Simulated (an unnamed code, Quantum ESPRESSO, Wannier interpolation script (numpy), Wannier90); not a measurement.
# free-standing square Cr monolayer, spacing 3.072 A: anomalous Hall and Nernst conductivities from Wannier functions, part 3 of 3

Wanted: a Wannier model of free-standing square Cr monolayer, spacing 3.072 A with spin–orbit coupling, checked against the run, and its Hall response.

Quantum ESPRESSO and Wannier90; PBE, plane waves, spinors with spin–orbit coupling; Wannier interpolation.

So far. Step 2 (SCF on spinors): The run ends ferromagnetic, in the typed pattern.

### Step 9. Sums over the zone

Level of this step: Wannier interpolation of PBE plane-wave DFT on spinors with spin-orbit coupling, PseudoDojo norm-conserving fully relativistic potentials; rigid bands, intrinsic parts; majority spin along the axis (Wannier interpolation script (numpy)).

The Berry curvature peaks sharply where spin–orbit coupling splits states near the Fermi energy, so the sum is repeated on finer meshes, and a temperature smooths the occupation step.

A script takes Wannier90's subspace and gauge as they are, with no iterations of its own, and reads the exact spin matrices. Pairs of states closer than 0.02 eV are damped in the spin and orbital sums (the key broadening serves the optics alone). Meshes are rounded to multiples of the Wannier mesh, and the results are averaged over the point group, which imposes its zeros and equalities. The key l_leaves_out drops the listed p shells from the orbital operator. The cell holds 14.0 Å along the normal, vacuum included. Logs give S/cm of that cell; tables and results give the sheet's conductance, and components with a current or field along the normal have no meaning. The axis is that of the majority spin, which the programs print as a positive magnetization.

Contents of berry.in:

```
seed = w
model = wannier90
reduce_mesh = true
fermi_energy = -1.52325
temperature = 300
threads = 2
electrons = 6
moments = 0.000 0.000 4.407
meshes = 55 55 1  115 115 1  170 170 1
outer_window = -6.03 22.67
frozen_window = -6.03 1.48
l_leaves_out = 2  # p shells of the metals
broadening = 0.2
plane = -0.5 -0.5 -0.0  1 0 0  0 1 0
plane_points = 61
node_window = 0.2
node_mesh = 14
```

On the command line:

```
$ python berry.py berry.in
```

Log:

```text
Wannier interpolation of Berry-phase quantities

 bands 81, functions 18, k-points 25 (5 5 1), neighbours 6
 states in the outer window: 73 to 80; frozen: 9 to 11
 subspace: Omega_I = 18.9147 A^2 [...]; least singular value of the projections 2.68e-01; [...]; share on the trial orbitals 0.9670
 total spread 31.4151 A^2
   n      centre (A)                     spread (A^2)
   1    0.0000    0.0000    7.0000     2.3440
   2    0.0000    0.0000    7.0000     2.4727
   3    0.0000    0.0000    7.0000     3.5542
   4    0.0000    0.0000    7.0000     3.2428
   5    0.0000    0.0000    7.0000     2.5711
   6    0.0000    0.0000    7.0000     2.7405
[...]
sums are averaged over 16 operations of the point group (8 with time reversal)
 Fermi level of the model for 6 electrons at 300 K: -1.7110 eV (-188 meV from the typed one)
 model ready after 1 s

 anomalous Hall conductivity at the Fermi level (S/cm)
   mesh            T = 0: yz          zx          xy    |  T: yz          zx          xy       seconds   points summed
   55   55    1          0.0         0.0       -23.1  |         0.0         0.0       -23.1       1.6      3025
  115  115    1          0.0         0.0       -22.7  |         0.0         0.0       -23.1       1.1      1950
  170  170    1          0.0         0.0       -23.1  |         0.0         0.0       -23.1       2.2      4275
 mesh 55 55 1: spin Hall z:xy x:yz y:zx      11.1       0.4       0.6; orbital      91.6     -85.3      -1.9; Nernst   0.000   0.000  -0.035
 mesh 115 115 1: spin Hall z:xy x:yz y:zx      11.1       0.4       0.6; orbital      91.6     -85.3      -1.9; Nernst   0.000   0.000  -0.036
 mesh 170 170 1: spin Hall z:xy x:yz y:zx      11.1       0.4       0.6; orbital      91.6     -85.3      -1.9; Nernst   0.000   0.000  -0.036
 largest part removed by the averaging on the shifted mesh 55 55 1 (noise of model and mesh): ahc 0, shc 0, ohc 0

 at the Fermi level, T = 300 K: states below 6.000, density of states 0.766 /eV a cell
 anomalous Nernst conductivity yz zx xy (A/(m K)):     0.000     0.000    -0.036
 plasma energies xx yy zz (eV):    3.107    3.107    0.000
 spin moment of the model (muB):    0.000    0.000    5.054
 orbital moment about the atoms (muB):   0.0000   0.0000  -0.0149
 spin Hall conductivity ((hbar/e) S/cm); rows current, columns field
   x         0.0        0.0        0.0
             0.0        0.0        0.4
             0.0       -0.6        0.0
   y         0.0        0.0       -0.4
             0.0        0.0        0.0
             0.6        0.0        0.0
   z         0.0       11.1        0.0
           -11.1        0.0        0.0
             0.0        0.0        0.0
 orbital (atom-centred) Hall conductivity ((hbar/e) S/cm); rows current, columns field
   x         0.0        0.0        0.0
             0.0        0.0      -85.3
             0.0        1.9        0.0
   y         0.0        0.0       85.3
             0.0        0.0        0.0
            -1.9        0.0        0.0
   z         0.0       91.6        0.0
           -91.6        0.0        0.0
             0.0        0.0        0.0
[...]
curvature map on 61 x 61 points: largest |Omega| x y z (A^2)        0.0        0.0        2.4

 touching points of neighbouring bands within 0.2 eV: 0 found (0 s; the search isn't exhaustive)
    k (fractional)              lower band  E-EF (eV)  Chern number

 done after 7 s
```

The job ended after 8.1 s (2 threads of Arm Neoverse N1, shared host; peak memory 0.13 GiB; 13 s of CPU time).

Counting electrons on the dense mesh moves the Fermi energy by -188 meV from the typed one; the mesh and smearing of the self-consistent run and the miss of the model all enter. All sums of the script use the moved value.

The model follows the run's bands within 1.5 eV of the Fermi energy to 26 meV r.m.s. and 190 meV at worst, inside the 50 and 400 meV that were set as limits.

On the meshes from coarse to fine the Hall conductance at 300 K reads -0.084, -0.083 and -0.083 e²/h. The value is small.

On the meshes from coarse to fine the spin Hall component z:xy at 300 K reads 0.040, 0.040 and 0.040 (hbar/e) e²/h. The value is small.

T = 300 K, mesh [170, 170, 1]. Table of anomalous Hall conductivity, xy by shift of the Fermi energy, zero at the neutral filling:

```csv
shift of the Fermi energy (eV),"anomalous Hall conductivity, xy (e²/h)"
-1.50,0.267
-1.40,0.758
-1.35,1.28
-1.25,0.723
-1.20,0.405
-1.10,0.478
-1.00,0.414
-0.95,0.233
-0.85,0.061
-0.75,0.018
-0.70,0.056
-0.60,-0.39
-0.55,-0.85
-0.45,-0.615
-0.35,-0.666
-0.30,-0.688
-0.20,-0.228
-0.10,-0.107
-0.05,-0.093
0.00,-0.083
0.05,-0.076
0.10,-0.069
0.20,-0.056
0.30,-0.048
0.35,-0.046
0.45,-0.043
0.55,-0.042
0.60,-0.041
0.70,-0.039
0.75,-0.039
0.85,-0.037
0.95,-0.036
1.00,-0.036
1.10,-0.036
1.20,-0.039
1.25,-0.042
1.35,-0.065
1.40,-0.128
1.50,-0.269
```

T = 300 K, mesh [170, 170, 1]. Anomalous Nernst conductivity, xy against shift of the Fermi energy, zero at the neutral filling:

```csv
shift of the Fermi energy (eV),"anomalous Nernst conductivity, xy (nA/K)"
-1.50,-0.631
-1.40,-2.43
-1.30,1.87
-1.20,1.07
-1.10,-0.945
-1.00,1.09
-0.90,0.491
-0.80,0.127
-0.65,1.03
-0.55,0.956
-0.45,-0.568
-0.35,0.396
-0.25,-1.38
-0.15,-0.34
-0.05,-0.07
0.00,-0.05
0.05,-0.042
0.15,-0.035
0.25,-0.022
0.35,-0.013
0.45,-0.006
0.55,-0.003
0.65,-0.004
0.80,-0.004
0.90,-0.003
1.00,0
1.10,0.004
1.20,0.013
1.30,0.07
1.40,0.578
1.50,-0.651
```

Bands and moments of 0 K. Table of anomalous Nernst conductivity, xy by T:

```csv
T (K),"anomalous Nernst conductivity, xy (nA/K)"
50,-0.007
100,-0.015
150,-0.024
200,-0.031
300,-0.05
400,-0.081
500,-0.13
```

T = 300 K, mesh [170, 170, 1]. The spin Hall conductivity, z:xy by shift of the Fermi energy, zero at the neutral filling:

```csv
shift of the Fermi energy (eV),"spin Hall conductivity, z:xy ((hbar/e) e²/h)"
-1.50,-0.132
-1.40,-0.368
-1.35,-0.608
-1.25,-0.351
-1.20,-0.198
-1.10,-0.218
-1.00,-0.19
-0.95,-0.107
-0.85,-0.027
-0.75,-0.004
-0.70,-0.009
-0.60,0.272
-0.55,0.515
-0.45,0.291
-0.35,0.285
-0.30,0.282
-0.20,0.072
-0.10,0.049
-0.05,0.044
0.00,0.04
0.05,0.036
0.10,0.033
0.20,0.026
0.30,0.022
0.35,0.021
0.45,0.019
0.55,0.018
0.60,0.017
0.70,0.016
0.75,0.015
0.85,0.013
0.95,0.011
1.00,0.01
1.10,0.008
1.20,0.005
1.25,0.003
1.35,-0.009
1.40,-0.032
1.50,-0.074
```

Sign(Ω) log10(1 + |Ω|/Å²), Ω along z of the filled states over k along [1.0, 0.0, 0.0] and k along [0.0, 1.0, 0.0].

Ten even steps from '0' (-0.161) to '9' (0.392), each cell a mean:
```
222233333333469964333333332222
222244333334553355433333442222
222466544333333333333445664222
334689643233333333332346986433
334584233333333333333332485433
333452333333333333333333254333
333433333333333333333333334333
333333333333333333333333333333
344333333333322223333333333443
564333333332221122233333333465
863333333332210012233333333368
863333333332210012233333333368
564333333332221122233333333465
344333333333322223333333333443
333333333333333333333333333333
333433333333333333333333334333
333452333333333333333333254333
334584233333333333333332485433
334689643233333333332346986433
222466544333333333333445664222
222244333334553355433333442222
222233333333469964333333332222
```
Columns: k along [1.0, 0.0, 0.0] from -0.5 to 0.5; rows upwards: k along [0.0, 1.0, 0.0] from -0.5 to 0.5.

### Step 10. What came out

- state: ferromagnetic
- anomalous Hall conductivity at 300 K, σ_xy: -0.083 e²/h
- anomalous Nernst conductivity at 300 K, α_xy: -0.05 nA/K
- spin Hall conductivity z:xy (spin:current,field) at 300 K: 0.04 (hbar/e) e²/h
- Wannier functions: 18, miss along the path 26 meV r.m.s. near the Fermi energy

At 300 K the intrinsic Hall conductivity of the sheet is -0.083 e²/h. The spin Hall conductivity z:xy is 0.04 (hbar/e) e²/h. A shift of the Fermi energy by ±0.1 eV moves the largest component between -0.107 and -0.069 e²/h. The curvature on the map reaches about 2.4 Å². In the results only the spin Hall component with the spin along the moments is given; where spin–orbit splittings are small, it also hangs on the damping of close pairs (0.02 eV here). Only the intrinsic part is computed; wherever there are carriers, scattering adds side-jump and skew parts of either sign. The typed magnetic state was kept; it was not shown to be the lowest, and a real sample may order otherwise. The atoms were not relaxed.

[Logs and program files are shortened in this print: banners, set-up blocks, solver, clock and traceback lines can be left out without a mark of their own.]

[Logs are printed without paths, hosts, clocks, repeated set-up lines and the standing remarks that a program may print on its own settings, such as how far it seeks lower states.]

[Hosts, paths, dates, database ids (printed as entryN), source tags and the programs' standing remarks are cut or masked in the printed files.]

[Where a cell is said to come from a database of computed structures, the database is the Materials Project.]

[Lattice constants of own cells that a recipe calls measured were typed without a cited source.]

[This study's Quantum ESPRESSO runs used version 7.5.]
